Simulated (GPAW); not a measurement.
# Collinear magnetic orders of 1 ML Cr on Cu(001), 3 substrate layers with GPAW

Does 1 ML Cr on Cu(001), 3 substrate layers prefer parallel or opposed moments, or none?

Calculated with GPAW 26.7.0; PBE; plane waves with GPAW's PAW setups, scalar-relativistic.

**1. The structure**

The cell holds 4 atoms: 3 Cu and 1 Cr. Its edges and angles: a = 2.556 Å, b = 2.556 Å, c = 19.425 Å, α = 90.0°, β = 90.0°, γ = 90.0°. pseudomorphic film on the substrate's lattice, hard-sphere layer spacings, unrelaxed, 14 A of vacuum. Vacuum lies along c.

**2. Start 1: ferro +**

The parallel start comes first: it fits the smallest cell, keeps the most symmetry and shows whether parallel moments form.

Contents of order1.py:

```python
import json
import numpy as np
from ase import Atoms
from ase.parallel import paropen, parprint
from gpaw import GPAW

atoms = Atoms(['Cu', 'Cu', 'Cu', 'Cr'],
    cell=[[2.556191, 0.0, 0.0],
         [0.0, 2.556191, 0.0],
         [0.0, 0.0, 19.425192]],
    scaled_positions=[[0.0, 0.0, 0.360357],
         [0.5, 0.5, 0.453406],
         [0.0, 0.0, 0.546455],
         [0.5, 0.5, 0.639643]],
    pbc=True,
    magmoms=[0.0, 0.0, 0.0, 2.5])
atoms.calc = GPAW(mode={'name': 'pw', 'ecut': 500},
    xc='PBE',
    kpts={'size': (14, 14, 1), 'gamma': True},
    occupations={'name': 'fermi-dirac', 'width': 0.05},
    convergence={'density': 1e-05, 'energy': 1e-05},
    maxiter=250,
    symmetry={'tolerance': 1e-4},
    txt='order1.txt')
e = atoms.get_potential_energy(force_consistent=True)
res = {'free_energy': e, 'energy_sigma0': atoms.get_potential_energy(), 'fermi_energy': atoms.calc.get_fermi_level()}
res['moments'] = atoms.get_magnetic_moments().tolist()
res['total'] = atoms.get_magnetic_moment()
parprint('site moments (muB):', np.round(res['moments'], 3))
parprint(f"total moment: {res['total']:.3f} muB")
parprint(f'free energy: {e:.6f} eV')
atoms.calc.write('order1.gpw')
with paropen('results.json', 'w') as f:
    json.dump(res, f)
```

Started as:

```sh
$ OMP_NUM_THREADS=1 mpirun -n 4 gpaw python order1.py > order1.log
```

Numbers of over 12 decimals in the logs are rounded to 6 here.

The program printed:

```text
site moments (muB): [ 0.001 -0.004  0.026  0.775]
total moment: 0.920 muB
free energy: -17.894842 eV

--- order1.txt ---
Input parameters:
  mode=PW(ecut=500),
  convergence={'density': 1e-05, 'energy': 1e-05},
  kpts=MonkhorstPack(size=(14, 14, 1), gamma=True),
  maxiter=250,
  occupations=Occupations(name='fermi-dirac', width=0.05),
  symmetry=Symmetry(tolerance=0.0001),
  xc=XC(name='PBE')

Diagonalizing LCAO Hamiltonian
Converting LCAO to pw mode
   .-----.
  /|     |
 * |     |
 | |     |
 | |     |
 | |     |
 | |     |
 | |     |
 | |     |
 | |     |
 | | Cr  |
 | |     |
 | |     |
 Cu|     |
 | | Cu  |
 | |     |
 | |     |
 Cu|     |
 | |     |
 | |     |
 | |     |
 | |     |
 | |     |
 | |     |
 | .-----.
 |/     /
 *-----*

Atoms  # Å, Bohr magnetons
|   | symbol |        x |        y |         z |    initial magnetic moments |
|---|--------|----------|----------|-----------|-----------------------------|
| 0 |     Cu | 0.000000 | 0.000000 |  7.000004 | ( 0.0000,  0.0000,  0.0000) |
| 1 |     Cu | 1.278096 | 1.278096 |  8.807499 | ( 0.0000,  0.0000,  0.0000) |
| 2 |     Cu | 0.000000 | 0.000000 | 10.614993 | ( 0.0000,  0.0000,  0.0000) |
| 3 |     Cr | 1.278096 | 1.278096 | 12.425188 | ( 0.0000,  0.0000,  2.5000) |

Unit cell  # Å
| periodic |        x |        y |         z |   lengths |    angles |
|----------|----------|----------|-----------|-----------|-----------|
|      yes | 2.556191 | 0.000000 |  0.000000 |  2.556191 | 90.000000 |
|      yes | 0.000000 | 2.556191 |  0.000000 |  2.556191 | 90.000000 |
|      yes | 0.000000 | 0.000000 | 19.425192 | 19.425192 | 90.000000 |

Number of symmetries: 8

BZ-sampling:
  Number of BZ points: 196
  Number of IBZ points: 36

  Monkhorst-Pack size: [14, 14, 1]
  Monkhorst-Pack shift: [0.035714, 0.035714, 0.0]

K-points  # in reciprocal-cell coordinates
|     |                                coordinates |     weight |
|-----|--------------------------------------------|------------|
|   0 | (  0.00000000,   0.00000000,   0.00000000) | 0.00510204 |
|   1 | (  0.07142857,   0.00000000,   0.00000000) | 0.02040816 |
|   2 | (  0.07142857,   0.07142857,   0.00000000) | 0.02040816 |
|   3 | (  0.14285714,   0.00000000,   0.00000000) | 0.02040816 |
|   4 | (  0.14285714,   0.07142857,   0.00000000) | 0.04081633 |
|   5 | (  0.14285714,   0.14285714,   0.00000000) | 0.02040816 |
|   6 | (  0.21428571,   0.00000000,   0.00000000) | 0.02040816 |
|   7 | (  0.21428571,   0.07142857,   0.00000000) | 0.04081633 |
|   8 | (  0.21428571,   0.14285714,   0.00000000) | 0.04081633 |
|   9 | (  0.21428571,   0.21428571,   0.00000000) | 0.02040816 |
| ... |                                            |            |
|  35 | (  0.50000000,   0.50000000,   0.00000000) | 0.00510204 |

Plane wave coefficients: 3283
Cutoff: 500.0 eV

Spin-components: 2 (collinear spins)
Bands:           29
Projectors:      24
Spin-degeneracy: 1
Datatype:        complex128

Parallelization:
  kpt:    4
  domain: 1
  band:   1

Density:
  Valence electrons: 39.0
  Components: 2
  Grid points: [ 14  14 105]
  Charge: 0.0  # |e|

Potential:
  Grid points: [ 14  14 105]

species:
  Cu:
    name:    Copper
    Z:       29.0
    valence: 11
    core:    18
    charge:  0.0  # [|e|]
    compensation charges:
      type: gauss
      rc: 0.33  # [Å]
      lmax: 2
    cutoffs:
      filter: 2.06  # [Å]
      core: 2.43  # [Å]
    projectors
    | kind |    occ | energy [eV] | rcut [Å] |
    |------|--------|-------------|----------|
    |   4s |  1.000 |      -4.609 |    1.164 |
    |   4p |  0.000 |      -0.698 |    1.164 |
    |   3d | 10.000 |      -5.039 |    1.058 |
    |    s |        |      22.603 |    1.164 |
    |    p |        |      26.513 |    1.164 |
    |    d |        |      22.172 |    1.058 |

    Using partial waves for Cu as LCAO basis

  Cr:
    name:    Chromium
    Z:       24.0
    valence: 6
    core:    18
    charge:  0.0  # [|e|]
    compensation charges:
      type: gauss
      rc: 0.35  # [Å]
      lmax: 2
    cutoffs:
      filter: 2.14  # [Å]
      core: 3.04  # [Å]
    projectors
    | kind |    occ | energy [eV] | rcut [Å] |
    |------|--------|-------------|----------|
    |   4s |  1.000 |      -4.007 |    1.164 |
    |   4p |  0.000 |      -0.989 |    1.217 |
    |   3d |  5.000 |      -2.913 |    1.111 |
    |    s |        |      23.205 |    1.164 |
    |    p |        |      26.223 |    1.217 |
    |    d |        |      24.299 |    1.111 |

    Using partial waves for Cr as LCAO basis

Reference energy: -163646.732973  # eV

eigensolver:
  PPCG
  Converge bands: occupied
  niter=2

density mixing:
  MSR1-Mixer
  Pratt-step length: 0.05
  Maximum mixing coefficient: 0.75
  Old densities: 10
  SVD Regularization: 0.005
  Good broyden scale: 1.0
  Trust region scale: 1.0
  Backstep threshold: 4.0
  History deletion threshold: 6.0
  Fourier metric: weight=20.0, sigma=0.015

occupation numbers:
  Fermi-Dirac:
    width: 0.0500  # eV

poisson solver:
  ecut: 4000.0  # eV

xc functional:
  name: PBE with 2 nearest neighbor stencil

convergence criteria:
- Maximum integral of absolute [dens]ity change: 1e-05 electrons / valence electron
- Maximum [total energy] change in last 3 cyles: 1e-05 eV / valence electron
- Maximum integral of absolute [eigenst]ate change: 4e-08 eV^2 / valence electron
maximum number of iterations: 250

SCF iterations
|iter     |      energy | eigst |  dens |  magmom |
|---------|-------------|-------|-------|---------|
|iter:   1|       0s |  -42.792260 | +0.32 |       |  +2.4875|
|iter:   2|       3s |  -99.075673 | +0.97 | -0.36 |  +2.3739|
|iter:   3|       5s |  -25.749161 | +0.08 | -0.30 |  +2.3465|
|iter:   4|       8s |  -19.298005 | -0.37 | -0.74 |  +2.3329|
|iter:   5|      11s |  -18.971588 | -1.24 | -0.99 |  +2.3004|
|iter:   6|      14s |  -18.123694 | -1.42 | -0.96 |  +2.2642|
|iter:   7|      16s |  -18.114530 | -2.01 | -1.27 |  +2.2068|
|iter:   8|      19s |  -17.933794 | -2.20 | -1.30 |  +2.1118|
|iter:   9|      22s |  -17.826101 | -2.32 | -1.44 |  +2.0149|
|iter:  10|      24s |  -17.845430 | -2.77 | -1.66 |  +1.8826|
|iter:  11|      27s |  -17.853878 | -2.94 | -1.77 |  +1.7181|
|iter:  12|      30s |  -17.862594 | -3.54 | -2.10 |  +1.6046|
|iter:  13|      33s |  -17.867053 | -3.55 | -2.17 |  +1.4795|
|iter:  14|      35s |  -17.880149 | -3.36 | -2.26 |  +1.2265|
|iter:  15|      38s |  -17.914625 | -2.80 | -2.11 |  +0.9978|
|iter:  16|      41s |  -17.935240 | -2.61 | -1.81 |  +1.0362|
|iter:  17|      44s |  -17.879683 | -2.65 | -1.88 |  +0.9368|
|iter:  18|      46s |  -17.881536 | -3.85 | -2.38 |  +0.9914|
|iter:  19|      49s |  -17.884008 | -4.10 | -2.81 |  +0.9301|
|iter:  20|      52s |  -17.881856 | -4.07 | -2.49 |  +0.9125|
|iter:  21|      55s |  -17.881867 | -4.82 | -3.04 |  +0.9101|
|iter:  22|      57s |  -17.881912c| -5.27 | -3.32 |  +0.9281|
|iter:  23|      60s |  -17.881903c| -5.91 | -3.59 |  +0.9229|
|iter:  24|      63s |  -17.881879c| -6.38 | -3.79 |  +0.9233|
|iter:  25|      65s |  -17.881874c| -6.71 | -3.93 |  +0.9215|
|iter:  26|      68s |  -17.881860c| -6.88 | -4.03 |  +0.9207|
|iter:  27|      71s |  -17.881856c| -7.40c| -4.38 |  +0.9204|
|iter:  28|      74s |  -17.881856c| -7.90c| -4.62 |  +0.9204|
|iter:  29|      76s |  -17.881854c| -7.71c| -4.82 |  +0.9204|
|iter:  30|      77s |  -17.881853c| -7.89c| -5.11c|  +0.9204|

Converged in 30 steps
Energy contributions relative to reference atoms: (reference = -163646.732973)

Energy contributions:
  Kinetic:         -57.412174
  Coulomb:          43.071180
  Zero:              0.352796
  External:          0.000000
  Xc:               -3.880667
  Entropy:          -0.025977
  Spinorbit:         0.000000
  ----------------------------
  Free energy:     -17.894842
  Extrapolated:    -17.881853

dipole moment: (-11.145079, -11.145079, -0.005019)  # |e|*Ang

Total magnetic moment: (0.000000, 0.000000, 0.920385)

Local magnetic moments
|        x |        y |         z |
|----------|----------|-----------|
| 0.000000 | 0.000000 |  0.000606 |  # Cu   0
| 0.000000 | 0.000000 | -0.004068 |  # Cu   1
| 0.000000 | 0.000000 |  0.026226 |  # Cu   2
| 0.000000 | 0.000000 |  0.775224 |  # Cr   3

Fermi level: 0.403
Eigenvalues  # (at kpt = [0.000, 0.000, 0.000])
| band index |      eig [eV] | occ [0-1] |      eig [eV] | occ [0-1] |
|------------|---------------|-----------|---------------|-----------|
|          0 |        -8.228 |     1.000 |        -8.225 |     1.000 |
|        ... |               |           |               |           |
|         13 |        -1.786 |     1.000 |        -1.777 |     1.000 |
|         14 |        -1.671 |     1.000 |        -1.462 |     1.000 |
|         15 |        -1.468 |     1.000 |        -1.121 |     1.000 |
|         16 |        -1.124 |     1.000 |        -1.121 |     1.000 |
|         17 |        -1.124 |     1.000 |        -1.118 |     1.000 |
|         18 |        -1.034 |     1.000 |        -1.031 |     1.000 |
|         19 |        -0.757 |     1.000 |        -0.084 |     1.000 |
|         20 |        -0.040 |     1.000 |         0.530 |     0.073 |
|         21 |         1.219 |     0.000 |         1.786 |     0.000 |
|         22 |         1.219 |     0.000 |         1.786 |     0.000 |
|         23 |         1.659 |     0.000 |         1.805 |     0.000 |
|         24 |         1.899 |     0.000 |         2.597 |     0.000 |
|         25 |         4.832 |     0.000 |         4.891 |     0.000 |
|         26 |         5.083 |     0.000 |         5.195 |     0.000 |
|         27 |         6.631 |     0.000 |         6.696 |     0.000 |
|         28 |         7.838 |     0.000 |         7.959 |     0.000 |

No gap
No difference between direct/indirect transitions
```

Elapsed: 84 s, on 4 MPI ranks of Arm Neoverse V1, shared host; peak memory 0.93 GiB; 5.6 min of CPU time.

Spin moment in the augmentation sphere by atom:

```csv
atom,spin moment in the augmentation sphere (μB)
Cu1,0.001
Cu2,-0.004
Cu3,0.026
Cr4,0.775
```

Numbers from this step:

| Item | Value |
| --- | --- |
| magnetization | 0.9204 μB |
| final state | ferromagnetic |

After 30 cycles the largest moment stands at 0.775 μB.

**3. Start 2: antiferro q=(0,1/2,0) +-**

An opposed order shows whether the pairs that it reverses prefer unlike signs.

This order needs a doubled cell of 8 atoms. Its mesh is chosen so that both cells sample the same points.

Contents of order2.py:

```python
import json
import numpy as np
from ase import Atoms
from ase.parallel import paropen, parprint
from gpaw import GPAW

atoms = Atoms(['Cu', 'Cu', 'Cu', 'Cu', 'Cu', 'Cu', 'Cr', 'Cr'],
    cell=[[2.556191, 0.0, 0.0],
         [0.0, 5.112382, 0.0],
         [0.0, 0.0, 19.425192]],
    scaled_positions=[[0.0, 0.0, 0.360357],
         [0.0, 0.5, 0.360357],
         [0.5, 0.25, 0.453406],
         [0.5, 0.75, 0.453406],
         [0.0, 0.0, 0.546455],
         [0.0, 0.5, 0.546455],
         [0.5, 0.25, 0.639643],
         [0.5, 0.75, 0.639643]],
    pbc=True,
    magmoms=[0.0, 0.0, 0.0, 0.0, 0.0, 0.0, 2.5, -2.5])
atoms.calc = GPAW(mode={'name': 'pw', 'ecut': 500},
    xc='PBE',
    kpts={'size': (14, 7, 1), 'gamma': True},
    occupations={'name': 'fermi-dirac', 'width': 0.05},
    convergence={'density': 1e-05, 'energy': 1e-05},
    maxiter=250,
    symmetry={'tolerance': 1e-4},
    txt='order2.txt')
e = atoms.get_potential_energy(force_consistent=True)
res = {'free_energy': e, 'energy_sigma0': atoms.get_potential_energy(), 'fermi_energy': atoms.calc.get_fermi_level()}
res['moments'] = atoms.get_magnetic_moments().tolist()
res['total'] = atoms.get_magnetic_moment()
parprint('site moments (muB):', np.round(res['moments'], 3))
parprint(f"total moment: {res['total']:.3f} muB")
parprint(f'free energy: {e:.6f} eV')
atoms.calc.write('order2.gpw')
with paropen('results.json', 'w') as f:
    json.dump(res, f)
```

Started as:

```sh
$ OMP_NUM_THREADS=1 mpirun -n 4 gpaw python order2.py > order2.log
```

The program printed:

```text
site moments (muB): [ 0.     0.     0.003 -0.003 -0.    -0.     2.667 -2.668]
total moment: -0.001 muB
free energy: -36.387305 eV

--- order2.txt ---
Input parameters:
  mode=PW(ecut=500),
  convergence={'density': 1e-05, 'energy': 1e-05},
  kpts=MonkhorstPack(size=(14, 7, 1), gamma=True),
  maxiter=250,
  occupations=Occupations(name='fermi-dirac', width=0.05),
  symmetry=Symmetry(tolerance=0.0001),
  xc=XC(name='PBE')

Diagonalizing LCAO Hamiltonian
Converting LCAO to pw mode
    .-----.
   /|     |
  / |     |
 *  |     |
 |  |     |
 |  |     |
 |  |     |
 |  |     |
 |  |     |
 |  | Cr  |
 |  |     |
 |  |Cr   |
 |Cu|     |
 |  |     |
 Cu | Cu  |
 |  |Cu   |
 |  |     |
 |Cu|     |
 Cu |     |
 |  |     |
 |  |     |
 |  |     |
 |  |     |
 |  |     |
 |  .-----.
 | /     /
 |/     /
 *-----*

Atoms  # Å, Bohr magnetons
|   | symbol |        x |        y |         z |    initial magnetic moments |
|---|--------|----------|----------|-----------|-----------------------------|
| 0 |     Cu | 0.000000 | 0.000000 |  7.000004 | ( 0.0000,  0.0000,  0.0000) |
| 1 |     Cu | 0.000000 | 2.556191 |  7.000004 | ( 0.0000,  0.0000,  0.0000) |
| 2 |     Cu | 1.278096 | 1.278096 |  8.807499 | ( 0.0000,  0.0000,  0.0000) |
| 3 |     Cu | 1.278096 | 3.834287 |  8.807499 | ( 0.0000,  0.0000,  0.0000) |
| 4 |     Cu | 0.000000 | 0.000000 | 10.614993 | ( 0.0000,  0.0000,  0.0000) |
| 5 |     Cu | 0.000000 | 2.556191 | 10.614993 | ( 0.0000,  0.0000,  0.0000) |
| 6 |     Cr | 1.278096 | 1.278096 | 12.425188 | ( 0.0000,  0.0000,  2.5000) |
| 7 |     Cr | 1.278096 | 3.834287 | 12.425188 | ( 0.0000,  0.0000, -2.5000) |

Unit cell  # Å
| periodic |        x |        y |         z |   lengths |    angles |
|----------|----------|----------|-----------|-----------|-----------|
|      yes | 2.556191 | 0.000000 |  0.000000 |  2.556191 | 90.000000 |
|      yes | 0.000000 | 5.112382 |  0.000000 |  5.112382 | 90.000000 |
|      yes | 0.000000 | 0.000000 | 19.425192 | 19.425192 | 90.000000 |

Number of symmetries: 2

BZ-sampling:
  Number of BZ points: 98
  Number of IBZ points: 32

  Monkhorst-Pack size: [14, 7, 1]
  Monkhorst-Pack shift: [0.035714, 0.0, 0.0]

Plane wave coefficients: 6493
Cutoff: 500.0 eV

Spin-components: 2 (collinear spins)
Bands:           51
Projectors:      48
Spin-degeneracy: 1
Datatype:        complex128

Parallelization:
  kpt:    4
  domain: 1
  band:   1

Density:
  Valence electrons: 78.0
  Components: 2
  Grid points: [ 14  27 105]
  Charge: 0.0  # |e|

Potential:
  Grid points: [ 14  27 105]

[... setups left out ...]
Reference energy: -327293.465946  # eV

eigensolver:
  PPCG
  Converge bands: occupied
  niter=2

density mixing:
  MSR1-Mixer
  Pratt-step length: 0.05
  Maximum mixing coefficient: 0.75
  Old densities: 10
  SVD Regularization: 0.005
  Good broyden scale: 1.0
  Trust region scale: 1.0
  Backstep threshold: 4.0
  History deletion threshold: 6.0
  Fourier metric: weight=20.0, sigma=0.015

occupation numbers:
  Fermi-Dirac:
    width: 0.0500  # eV

poisson solver:
  ecut: 4000.0  # eV

xc functional:
  name: PBE with 2 nearest neighbor stencil

convergence criteria:
- Maximum integral of absolute [dens]ity change: 1e-05 electrons / valence electron
- Maximum [total energy] change in last 3 cyles: 1e-05 eV / valence electron
- Maximum integral of absolute [eigenst]ate change: 4e-08 eV^2 / valence electron
maximum number of iterations: 250

SCF iterations
|iter     |      energy | eigst |  dens |  magmom |
|---------|-------------|-------|-------|---------|
|iter:   1|       0s |  -85.897707 | +0.41 |       |  +0.0000|
|iter:   2|      10s | -189.047644 | +1.62 | -0.37 |  +0.0000|
|iter:   3|      21s |  -53.229420 | +0.72 | -0.36 |  -0.0000|
|iter:   4|      32s |  -47.963168 | +0.46 | -0.68 |  +0.0000|
|iter:   5|      43s |  -39.123133 | -0.54 | -0.61 |  -0.0000|
|iter:   6|      53s |  -40.238453 | -1.50 | -1.09 |  -0.0000|
|iter:   7|      64s |  -38.588935 | -1.15 | -1.07 |  -0.0000|
|iter:   8|      75s |  -37.455898 | -1.83 | -1.23 |  -0.0000|
|iter:   9|      86s |  -36.476925 | -1.71 | -1.33 |  -0.0000|
|iter:  10|      96s |  -36.179947 | -2.20 | -1.50 |  -0.0000|
[... 22 iterations left out ...]
|iter:  33|     336s |  -36.364802c| -6.27 | -3.58 |  -0.0012|
|iter:  34|     346s |  -36.364832c| -6.56 | -4.10 |  -0.0012|
|iter:  35|     356s |  -36.364860c| -6.79 | -4.27 |  -0.0012|
|iter:  36|     366s |  -36.364846c| -7.16 | -4.35 |  -0.0011|
|iter:  37|     377s |  -36.364866c| -7.10 | -4.52 |  -0.0010|
|iter:  38|     387s |  -36.364854c| -7.29 | -4.41 |  -0.0008|
|iter:  39|     397s |  -36.364847c| -7.39 | -4.72 |  -0.0007|
|iter:  40|     408s |  -36.364843c| -7.75c| -4.78 |  -0.0007|
|iter:  41|     418s |  -36.364840c| -8.08c| -4.97 |  -0.0006|
|iter:  42|     423s |  -36.364841c| -7.84c| -5.18c|  -0.0006|

Converged in 42 steps
Energy contributions relative to reference atoms: (reference = -327293.465946)

Energy contributions:
  Kinetic:         -87.605708
  Coulomb:          64.346312
  Zero:              0.637428
  External:          0.000000
  Xc:              -13.720410
  Entropy:          -0.044927
  Spinorbit:         0.000000
  ----------------------------
  Free energy:     -36.387305
  Extrapolated:    -36.364841

dipole moment: (-22.278627, -22.278604, -0.003313)  # |e|*Ang

Total magnetic moment: (0.000000, 0.000000, -0.000568)

Local magnetic moments
|        x |        y |         z |
|----------|----------|-----------|
| 0.000000 | 0.000000 |  0.000000 |  # Cu   0
| 0.000000 | 0.000000 |  0.000000 |  # Cu   1
| 0.000000 | 0.000000 |  0.002832 |  # Cu   2
| 0.000000 | 0.000000 | -0.002831 |  # Cu   3
| 0.000000 | 0.000000 | -0.000004 |  # Cu   4
| 0.000000 | 0.000000 | -0.000004 |  # Cu   5
| 0.000000 | 0.000000 |  2.667183 |  # Cr   6
| 0.000000 | 0.000000 | -2.667681 |  # Cr   7

Fermi level: 0.504
Eigenvalues  # (at kpt = [0.000, 0.000, 0.000])
| band index |      eig [eV] | occ [0-1] |      eig [eV] | occ [0-1] |
|------------|---------------|-----------|---------------|-----------|
|          0 |        -8.203 |     1.000 |        -8.203 |     1.000 |
|        ... |               |           |               |           |
|         32 |        -1.046 |     1.000 |        -1.046 |     1.000 |
|         33 |        -1.019 |     1.000 |        -1.019 |     1.000 |
|         34 |        -0.990 |     1.000 |        -0.990 |     1.000 |
|         35 |        -0.938 |     1.000 |        -0.938 |     1.000 |
|         36 |        -0.626 |     1.000 |        -0.626 |     1.000 |
|         37 |         0.015 |     1.000 |         0.015 |     1.000 |
|         38 |         0.153 |     0.999 |         0.153 |     0.999 |
|         39 |         0.482 |     0.610 |         0.482 |     0.611 |
|         40 |         0.507 |     0.488 |         0.507 |     0.488 |
|         41 |         0.508 |     0.483 |         0.508 |     0.484 |
|         42 |         0.636 |     0.067 |         0.636 |     0.067 |
|         43 |         0.838 |     0.001 |         0.838 |     0.001 |
|         44 |         1.766 |     0.000 |         1.766 |     0.000 |
|         45 |         2.283 |     0.000 |         2.283 |     0.000 |
|         46 |         2.779 |     0.000 |         2.779 |     0.000 |
|         47 |         3.143 |     0.000 |         3.143 |     0.000 |
|        ... |               |           |               |           |
|         50 |         4.882 |     0.000 |         4.882 |     0.000 |

No gap
No difference between direct/indirect transitions
```

The job ended after 7.4 min (4 MPI ranks; peak memory 1.4 GiB).

Spin moment in the augmentation sphere by atom:

```csv
atom,spin moment in the augmentation sphere (μB)
Cu1,0.00
Cu2,0.00
Cu3,0.00
Cu4,0.00
Cu5,0.00
Cu6,0.00
Cr7,2.67
Cr8,-2.67
```

Read from the output:

```
magnetization : 0 μB
final state   : antiferromagnetic
```

It lies 299 meV a seeded atom under the first start, and its largest moment is 2.67 μB against 0.775 μB.

[end of part 1 of 2]

[Logs and program files are shortened in this print: banners, set-up blocks, solver, clock and traceback lines can be left out without a mark of their own.]

[Logs are printed without paths, hosts, clocks, repeated set-up lines and the standing remarks that a program may print on its own settings, such as how far it seeks lower states.]

[Hosts, paths, dates, database ids (printed as entryN), source tags and the programs' standing remarks are cut or masked in the printed files.]

[Where a cell is said to come from a database of computed structures, the database is the Materials Project.]
